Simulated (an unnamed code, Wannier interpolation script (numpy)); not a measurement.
## honeycomb sheet of GaP: spin Hall conductivity from Wannier functions

How well does honeycomb sheet of GaP turn a charge current into a spin current?

Method: PBE, plane waves, spinors with spin–orbit coupling; Wannier interpolation on the unnamed code's states.

## 1. The starting structure

The cell holds 2 atoms: 1 Ga and 1 P. Its edges and angles: a = 3.828 Å, b = 3.828 Å, c = 13.600 Å, α = 90.0°, β = 90.0°, γ = 120.0°. own sheet built from covalent radii, 13 A of vacuum; start for a relaxation. Vacuum lies along c.

 

## 2. Coarse relaxation

The built sheet is only a guess, so atoms and in-plane cell are relaxed first, cheaply: no spin–orbit coupling and a coarse mesh. The height of the cell is held.

input.yaml

```yaml
crystal:
  lattice:
    - [3.827832, 0.0, 0.0]
    - [-1.913916, 3.315, 0.0]
    - [0.0, 0.0, 13.6]
  atoms:
    - { symbol: Ga, position: [0.33333333, 0.66666667, 0.52205882] }
    - { symbol: P, position: [0.66666667, 0.33333333, 0.47794118] }
kpoints:
  mp_grid: { grid: [5, 5, 1] }
scf:
  occupations: { method: fermi_dirac, width: 0.05 }
  max_iter: 100
hamiltonian:
  xc: pbe
relax:
  adjacent_minimum: "off"
  f_tol: 0.05
  max_steps: 40
  cell: { fix: [c, alpha, beta] }
```

Run with:

```bash
> dft run input.yaml --threads 4 --pin off --max-ram 10240MiB --backend cpu --events-out ev --progress --plain --runs-dir out
```

Numbers of over 12 decimals in the logs are rounded to 6 here.

The program printed:

```text
Engine: dft, aarch64-unknown-linux-gnu
Pseudopotentials: kind: paw
Pseudopotential: Ga, paw, valence charge 13, recommended cutoff 420 eV (normal), Ga.paw
Pseudopotential: P, paw, valence charge 5, recommended cutoff 420 eV (normal), P.paw
Functional definition: PBE
  parameter kappa = 0.804
  parameter beta = 0.066725
  exchange = pbe_x(kappa = kappa, mu = beta*pi^2/3)
[...]
P = ⅓ Tr σ = -0.0317 GPa (-0.317 kbar)
--- Relaxed structure (4 steps of the walk, 4 accepted, 1 SCFs on fresh bases) ---
  F+E_penalty+E_count = -4538.66291449 eV   max|allowed force component| = 8.183e-3 eV/Å   (the final SCF, on the basis selected at the relaxed cell)
  cell:  # Å, volume = 178.9660 Å³
    - [3.898078, 0, 0]
    - [-1.949039, 3.375834, 0]
    - [0, 0, 13.6]
  atoms:
    - { symbol: Ga, position: [0.333333, 0.666667, 0.514606] }
    - { symbol: P, position: [0.666667, 0.333333, 0.485394] }
[key lines of the parts left out:]
SCF converged after 8 iterations
Free energy (F): -4538.662914 eV
Fermi energy:    -1.814750 eV
```

Elapsed: 3.9 s, on 4 threads of Arm Neoverse V2, shared host; peak memory 0.38 GiB.

Relaxation path:

| step | energy less that of the first step (eV) | largest force component (eV/Å) | pressure (GPa) | volume (Å³) |
| --- | --- | --- | --- | --- |
| 1 | 0.0000 | 0.3647 | 0.38 | 172.57 |
| 2 | -0.0381 | 0.1637 | -0.04 | 177.73 |
| 3 | -0.0439 | 0.0673 | -0.10 | 179.00 |
| 4 | -0.0453 | 0.0080 | -0.03 | 178.97 |
| 5* | -0.0457 | 0.0082 | -0.03 | 178.97 |

Relaxation steps marked * repeat the geometry before them on a plane-wave basis chosen anew for their cell, so energy and pressure can jump there.

The run keeps the 6 symmetry operations that it works with, so distortions that break them were not tested.

| cell as run | before | after | change |
| --- | --- | --- | --- |
| a (Å) | 3.828 | 3.898 | +1.8 % |
| b (Å) | 3.828 | 3.898 | +1.8 % |

The atoms that moved most (Å, along periodic axes as changes of fractional coordinates times the final cell, across vacuum about the mean position):

| atom | dx | dy | dz | length |
| --- | --- | --- | --- | --- |
| Ga1 | 0.000 | 0.000 | -0.101 | 0.101 |
| P2 | 0.000 | 0.000 | 0.101 | 0.101 |

Final coordinates:

```xyz
2
Lattice="3.8981 0.0000 0.0000 -1.9490 3.3758 0.0000 0.0000 0.0000 13.6000" Properties=species:S:1:pos:R:3
Ga    0.0000    2.2506    6.9986
P     1.9490    1.1253    6.6014
```

## 3. Relaxation

A finer mesh and a tighter force limit carry the relaxation on; a new start also renews the basis for the changed cell.

input.yaml

```yaml
crystal:
  lattice:
    - [3.8980778857, 0.0, 0.0]
    - [-1.9490389428, 3.3758344749, 0.0]
    - [0.0, 0.0, 13.6]
  atoms:
    - { symbol: Ga, position: [0.3333333333, 0.6666666667, 0.5146059327] }
    - { symbol: P, position: [0.6666666667, 0.3333333333, 0.4853940673] }
kpoints:
  mp_grid: { grid: [7, 7, 1] }
scf:
  occupations: { method: fermi_dirac, width: 0.05 }
  max_iter: 100
hamiltonian:
  xc: pbe
relax:
  adjacent_minimum: "off"
  f_tol: 0.01
  max_steps: 60
  cell: { fix: [c, alpha, beta] }
```

The program printed:

```text
[...]
Crystal: 2 atoms, lattice volume = 178.966 Å³
Basis set: ecut = 420 eV, 3549 PW (Γ), exchange–correlation on 54×54×192 points (8 copies of the dense FFT grid, shifted against one another)
Bands: 13, of which v1, the nominal top of the filled ones, is band 9 counted from 1 (8 counted from 0)
Symmetry: 6 space group operations
[...]
k-points: 8 of 49 (time reversal used)
[...]
-0.000000       0.000000      -0.005978
  P = ⅓ Tr σ = -0.0351 GPa (-0.351 kbar)
--- Relaxed structure (1 steps of the walk, 1 accepted, 1 SCFs on fresh bases) ---
[...]
cell:  # Å, volume = 178.9660 Å³
    - [3.898078, -2.886747709674388e-11, 0.0]
    - [-1.949039, 3.375834, 0.0]
    - [0.0, 0.0, 13.6]
  atoms:
    - { symbol: Ga, position: [0.333333, 0.666667, 0.5146059327] }
    - { symbol: P, position: [0.666667, 0.333333, 0.4853940673] }
[key lines of the parts left out:]
SCF converged after 5 iterations
Free energy (F): -4538.688238 eV
Fermi energy:    -1.811806 eV
```

It took 1.2 s on 4 threads; peak memory 0.39 GiB; 4 s of CPU time.

Little changed from the start: no atom moved by 0.005 Å and no cell edge by 0.1 %.

## 4. Self-consistent run

A spin Hall current needs spin–orbit coupling here, so the states are spinors from the start. The run fixes the density and the energy scale for the windows of the Wannier step. A path through the zone is solved too, as a test for the model.

input.yaml, the sections that differ from step 3:

```yaml
kpoints:
  mp_grid: { grid: [6, 6, 1] }
  band_path:
    path:
      - [0.0, 0.0, 0.0]
      - [0.5, 0.0, 0.0]
      - [0.3333333333, 0.3333333333, 0.0]
      - [0.0, 0.0, 0.0]
    npoints: 15
scf:
  occupations: { method: fermi_dirac, width: 0.05 }
  n_extra_bands: 10
  max_iter: 120
magnetization:
  noncollinear: true
  spin_orbit: true
output:
  write_bands: true
  eigenvalues: true
checkpoint:
  write: ck
# crystal, hamiltonian: as in step 3
# relax: removed
```

The program printed:

```text
[...]
non-collinear run that drives no moment, with spin-orbit: no starting moment large enough to seed its density (crystal.atoms[].spin), no starting occupations that ask for one, no magnetisation constraint and no magnetic field, so the semilocal B_xc is pinned to zero
Crystal: 2 atoms, lattice volume = 178.966 Å³
Basis set: ecut = 420 eV, 3549 PW (Γ)
Bands: 28, of which v1, the nominal top of the filled ones, is band 18 counted from 1 (17 counted from 0)
Symmetry: 6 space group operations + 6 with time reversal
[...]
k-points: 7 of 36 (time reversal used)
Projection manifold: j_resolved (fully-relativistic pseudo-atomic orbitals)
[...]
SCF iter   1: F=—  HF=-4539.250708 eV  |F-HF|=—  |Δ(HF+E_count)|=         —  Δρ=2.36e-2  dr2=1.73e0  dr2_m=0.00e0 (ungated)  ethr=3.10e-3  |M|=0.00e0 ∫|m|=0.00e0 μB  |m|>n=0.0e0 m-floor=0.0e0 τ_xc=0.0e0  β_m=0.30  ⟨swp⟩=9.4  Hψ=1325  notcnv=0  defer=3
[...]
SCF iter   8: F=-4538.766251 eV  HF=-4538.766251 eV  |F-HF|=1.34e-8  |Δ(HF+E_count)|=   6.09e-9  Δρ=3.19e-6  dr2=2.35e-8  dr2_m=0.00e0 (ungated)  ethr=5.56e-10  |M|=0.00e0 ∫|m|=0.00e0 μB  |m|>n=0.0e0 m-floor=0.0e0 τ_xc=0.0e0  ⟨swp⟩=12.7  Hψ=1152  notcnv=0
SCF 1 converged in 8 iterations: F = -4538.766251 eV  dr2 = 2.35e-8
[...]
NSCF: frozen V_eff on 46 k-points
SCF converged after 8 iterations
Magnetization: |M| = 0.0000 μB,  M = (+0.0000, +0.0000, +0.0000) μB
Absolute magnetization: 0.0000 μB (∫|m|)
  site 0: m = (+0.0000, +0.0000, +0.0000) μB, |m| = 0.0000 μB  (R = 0.94 Å)
  site 1: m = (+0.0000, +0.0000, +0.0000) μB, |m| = 0.0000 μB  (R = 0.94 Å)
Free energy (F): -4538.766251 eV
[...]
Internal energy: -4538.766251 eV  (E = F + TS)
E sigma→0 (E₀):  -4538.766251 eV
Fermi energy:    -1.763509 eV
[...]
--- Band table (eV; the first three rows and the last of 7) ---
  k-point 0: bands = [... 14 lower, -3.0927, -3.0927, -3.0212, -3.0212, -0.9533, -0.9533, 1.2159, 1.2159, ... 6 higher]
  k-point 1: bands = [... 14 lower, -4.3533, -4.3421, -3.5237, -3.5220, 0.1982, 0.2094, 1.3877, 1.3916, ... 6 higher]
  k-point 2: bands = [... 14 lower, -4.2170, -4.2164, -3.6756, -3.6699, -0.1325, -0.1289, 0.8096, 0.8097, ... 6 higher]
  k-point 6: bands = [... 14 lower, -6.1839, -6.1530, -2.6118, -2.6052, -0.4280, -0.4233, 3.1363, 3.1434, ... 6 higher]
```

Run time: 8.8 s. Hardware: 4 threads; peak memory 0.71 GiB.

The column dr2 measures how far the density is from self-consistency, as an energy; F and HF (Harris–Foulkes) agree once it is small.

This step gave:

```
Fermi energy                      : -1.764 eV
gap, the smaller of mesh and path : 1.652 eV
```

The run, held to time reversal, converged; its Fermi energy lies at -1.76 eV on this program's zero.

## 5. Topological invariants

The run restarts from the converged density, follows the filled states over planes of the zone, and reads parities where the symmetry of the state allows it.

input.yaml, the sections that differ from step 4:

```yaml
kpoints:
  mp_grid: { grid: [6, 6, 1] }
checkpoint:
  read: ck
output:
  topological_invariants: true
# crystal, scf, hamiltonian, magnetization: as in step 4
```

The program printed:

```text
[...]
Crystal: 2 atoms, lattice volume = 178.966 Å³
Basis set: ecut = 420 eV, 3549 PW (Γ)
Bands: 28, of which v1, the nominal top of the filled ones, is band 18 counted from 1 (17 counted from 0)
Symmetry: 6 space group operations + 6 with time reversal
[...]
k-points: 7 of 36 (time reversal used)
[...]
--- Topological invariants of the lowest 18 bands, as many as the electrons (of this functional, at the state reached) ---
  two sampled axes: the sheet's index is ν = 0
  bands 18 and 19 are separated throughout the plane, as estimated from the states at the SCF's k-points
  smallest direct gap kept (no minimum is searched for): 2.0680 eV, known to 1.7e-4 eV, at k = (0.0000, 0.0000, 0.0000) in reciprocal vectors
  plane       ν
  k3 = 0      0
[key lines of the parts left out:]
Converged-ψ floor refinement (derivative, response, wavefunction or occupation consumer): ⟨swp⟩=6.1  Hψ=1454  notcnv=0
SCF converged after 3 iterations
Magnetization: |M| = 0.0000 μB,  M = (+0.0000, +0.0000, +0.0000) μB
Free energy (F): -4538.766251 eV
Fermi energy:    -1.763506 eV
```

Run time: 6.4 s. Hardware: 4 threads; peak memory 0.7 GiB.

Planes of the zone:

| normal | place | result |
| --- | --- | --- |
| b3 | centre | ν = 0 |

The Z₂ index is 0: no edge states are protected by time reversal.

## 6. Overlaps and projections

Hall sums need up to millions of k-points, far too many to solve directly. Wannier functions carry the Hamiltonian from a coarse mesh to any point. States in the frozen window are kept exactly on the mesh, and the wide outer window gives the s and p orbitals states to project on.

Trial orbitals: Ga 4s, Ga 4p, P 3s and P 3p (16 spinor functions). The windows are counted from -1.78 eV, midway between the highest filled and the lowest empty state of the run before: outer to 11.8 eV above it, frozen to 3.7 eV.

input.yaml, as its differences from that of step 5:

```diff
@@ -22,2 +22,10 @@
 output:
-  topological_invariants: true
+  wannier:
+    kmesh: [4, 4, 1]
+    projections:
+      - { species: Ga, l: s, shell: 4 }
+      - { species: Ga, l: p, shell: 4 }
+      - { species: P, l: s, shell: 3 }
+      - { species: P, l: p, shell: 3 }
+    seedname: w
+    disentanglement: { window: [-13.74, 10.05], frozen_window: [-13.74, 1.93] }
```

The program printed:

```text
[...]
Crystal: 2 atoms, lattice volume = 178.966 Å³
Basis set: ecut = 420 eV, 3549 PW (Γ)
Bands: 28, of which v1, the nominal top of the filled ones, is band 18 counted from 1 (17 counted from 0)
Symmetry: 6 space group operations + 6 with time reversal
[...]
k-points: 7 of 36 (time reversal used)
Projection manifold: j_resolved (fully-relativistic pseudo-atomic orbitals)
[...]
SCF iter   3: F=-4538.766251 eV  HF=-4538.766251 eV  |F-HF|=2.51e-9  |Δ(HF+E_count)|=   2.87e-9  Δρ=1.05e-6  dr2=1.43e-9  dr2_m=0.00e0 (ungated)  ethr=2.19e-11  |M|=0.00e0 ∫|m|=0.00e0 μB  |m|>n=0.0e0 m-floor=0.0e0 τ_xc=0.0e0  ⟨swp⟩=1.0  Hψ=558  notcnv=0
SCF 1 converged in 3 iterations: F = -4538.766251 eV  dr2 = 1.43e-9
[...]
the Wannier pass solved 6 of the 16 points of its mesh, and has the states at the others by symmetry: states obtained by the crystal's operations at points that were solved too leave a residual of 9.96e-14 eV (read by the count's bands and the next), within 6.67e-6 eV
[...]
SCF converged after 3 iterations
Magnetization: |M| = 0.0000 μB,  M = (+0.0000, +0.0000, +0.0000) μB
Absolute magnetization: 0.0000 μB (∫|m|)
  site 0: m = (+0.0000, +0.0000, +0.0000) μB, |m| = 0.0000 μB  (R = 0.94 Å)
  site 1: m = (+0.0000, +0.0000, +0.0000) μB, |m| = 0.0000 μB  (R = 0.94 Å)
Free energy (F): -4538.766251 eV
[...]
Internal energy: -4538.766251 eV  (E = F + TS)
E sigma→0 (E₀):  -4538.766251 eV
Fermi energy:    -1.763506 eV
[...]
--- Band table (eV; the first three rows and the last of 7) ---
  k-point 0: bands = [... 14 lower, -3.0927, -3.0927, -3.0212, -3.0212, -0.9532, -0.9532, 1.2159, 1.2159, ... 6 higher]
  k-point 1: bands = [... 14 lower, -4.3533, -4.3421, -3.5237, -3.5220, 0.1983, 0.2094, 1.3877, 1.3916, ... 6 higher]
  k-point 2: bands = [... 14 lower, -4.2170, -4.2164, -3.6756, -3.6699, -0.1324, -0.1288, 0.8096, 0.8097, ... 6 higher]
  k-point 6: bands = [... 14 lower, -6.1839, -6.1530, -2.6118, -2.6053, -0.4280, -0.4233, 3.1363, 3.1434, ... 6 higher]
```

Run time: 11 s. Hardware: 4 threads; peak memory 0.74 GiB.

The run wrote the overlaps, projections and energies for the next step.

## 7. Sums over the zone

Now the model is summed over the zone. Several meshes show the convergence; the finer ones use the symmetry of the state to skip equivalent points.

A script picks the subspace from the projections, lowers the spread by a short descent, and takes spin and orbital operators from the orthonormalised projections. Pairs of states closer than 0.02 eV are damped in the spin and orbital sums (the key broadening serves the optics alone). Meshes are rounded to multiples of the Wannier mesh, and the results are averaged over the point group, which imposes its zeros and equalities. The tops of the windows are set anew from the energies on the Wannier mesh. The cell holds 13.6 Å along the normal, vacuum included. Logs give S/cm of that cell; tables and results give the sheet's conductance, and components with a current or field along the normal have no meaning.

berry.in

```
seed = w
model = projections
fermi_energy = -1.77925
temperature = 300
threads = 4
meshes = 48 48 1  104 104 1  156 156 1
reduce_mesh = true
outer_window = -13.74 9.60
frozen_window = -13.74 2.05
subspace_iterations = 15
spread_steps = 150
start = atomic
broadening = 0.1
plane = -0.5 -0.5 -0.0  1 0 0  0 1 0
plane_points = 61
bands_file = bands.tsv
path = 0 0 0  0.5 0 0  0.33333333 0.33333333 0  0 0 0
check_window = 2.33
```

Run with:

```bash
> python berry.py berry.in
```

The program printed:

```text
Wannier interpolation of Berry-phase quantities

 bands 50, functions 16, k-points 16 (4 4 1), neighbours 8
 states in the outer window: 32 to 39; frozen: 10 to 12
 subspace: Omega_I = 26.9141 A^2 after 15 iterations; least singular value of the projections 2.83e-01; spread descent 54 steps; share on the trial orbitals 0.9580
 total spread 36.1771 A^2
   n      centre (A)                     spread (A^2)
   1    0.0000    2.3048    6.3719     2.2500
   2    0.0000    2.3048    6.3719     2.2500
   3    0.0000    2.7822    7.6288     2.5436
   4    0.0000    2.7822    7.6288     2.5436
   5    0.0000    2.5185    7.1959     3.5308
   6    0.0000    2.5185    7.1959     3.5308
[...]
sums are averaged over 12 operations of the point group (6 with time reversal)

 bands on the path within 2.33 eV of the Fermi level: miss against the run's own, r.m.s. 69.6 meV, largest 210 meV (418 levels)
 model ready after 0 s

 anomalous Hall conductivity at the Fermi level (S/cm)
   mesh            T = 0: yz          zx          xy    |  T: yz          zx          xy       seconds   points summed
   48   48    1          0.0         0.0         0.0  |         0.0         0.0         0.0       0.4      2304
  104  104    1          0.0         0.0         0.0  |         0.0         0.0         0.0       0.2      1120
  156  156    1          0.0         0.0         0.0  |         0.0         0.0         0.0       0.4      2352
 mesh 48 48 1: spin Hall z:xy x:yz y:zx       0.5       0.5       0.4; orbital    -231.7     144.0      69.6; Nernst   0.000   0.000   0.000
 mesh 104 104 1: spin Hall z:xy x:yz y:zx      -0.1       0.6       0.5; orbital    -238.4     144.7      69.0; Nernst   0.000   0.000   0.000
 mesh 156 156 1: spin Hall z:xy x:yz y:zx      -0.1       0.6       0.5; orbital    -238.4     144.7      69.0; Nernst   0.000   0.000   0.000
 largest part removed by the averaging on the shifted mesh 48 48 1 (noise of model and mesh): ahc 0, shc 0, ohc 7

 at the Fermi level, T = 300 K: states below 8.000, density of states 0.000 /eV a cell
[...]
plasma energies xx yy zz (eV):    0.000    0.000    0.000
[...]
spin Hall conductivity ((hbar/e) S/cm); rows current, columns field
   x         0.1        0.0        0.0
             0.0       -0.1        0.6
             0.0       -0.5        0.0
   y         0.0       -0.1       -0.6
            -0.1        0.0        0.0
             0.5        0.0        0.0
   z         0.0       -0.1        0.0
             0.1        0.0        0.0
             0.0        0.0        0.0
 orbital (atom-centred) Hall conductivity ((hbar/e) S/cm); rows current, columns field
   x        92.1        0.0        0.0
             0.0      -92.1      144.7
             0.0      -69.0        0.0
   y         0.0      -92.1     -144.7
           -92.1        0.0        0.0
            69.0        0.0        0.0
   z         0.0     -238.4        0.0
           238.4        0.0        0.0
             0.0        0.0        0.0
[...]
curvature map on 61 x 61 points: largest |Omega| x y z (A^2)        0.7        0.9        9.6

 done after 2 s
```

The job ended after 2.3 s (4 threads; peak memory 0.09 GiB).

The model misses the run's bands near the Fermi energy by more than 50 meV r.m.s. or 400 meV, so its sums are not taken as properties.

Read from the output:

| Property | Result |
| --- | --- |
| least singular value of the projections | 0.2832 |
| miss along the path near the Fermi energy, r.m.s. | 0.06959 eV |
| miss along the path near the Fermi energy, largest | 0.2100 eV |

## 8. Results

```yaml
hall_conductivities: none obtained
```

No Hall value is taken from this chain: the model missed its limits, as told above.

[Logs and program files are shortened in this print: banners, set-up blocks, solver, clock and traceback lines can be left out without a mark of their own.]

[Logs are printed without paths, hosts, clocks, repeated set-up lines and the standing remarks that a program may print on its own settings, such as how far it seeks lower states.]

[Hosts, paths, dates, database ids (printed as entryN), source tags and the programs' standing remarks are cut or masked in the printed files.]

[Where a cell is said to come from a database of computed structures, the database is the Materials Project.]

[Lattice constants of own cells that a recipe calls measured were typed without a cited source.]
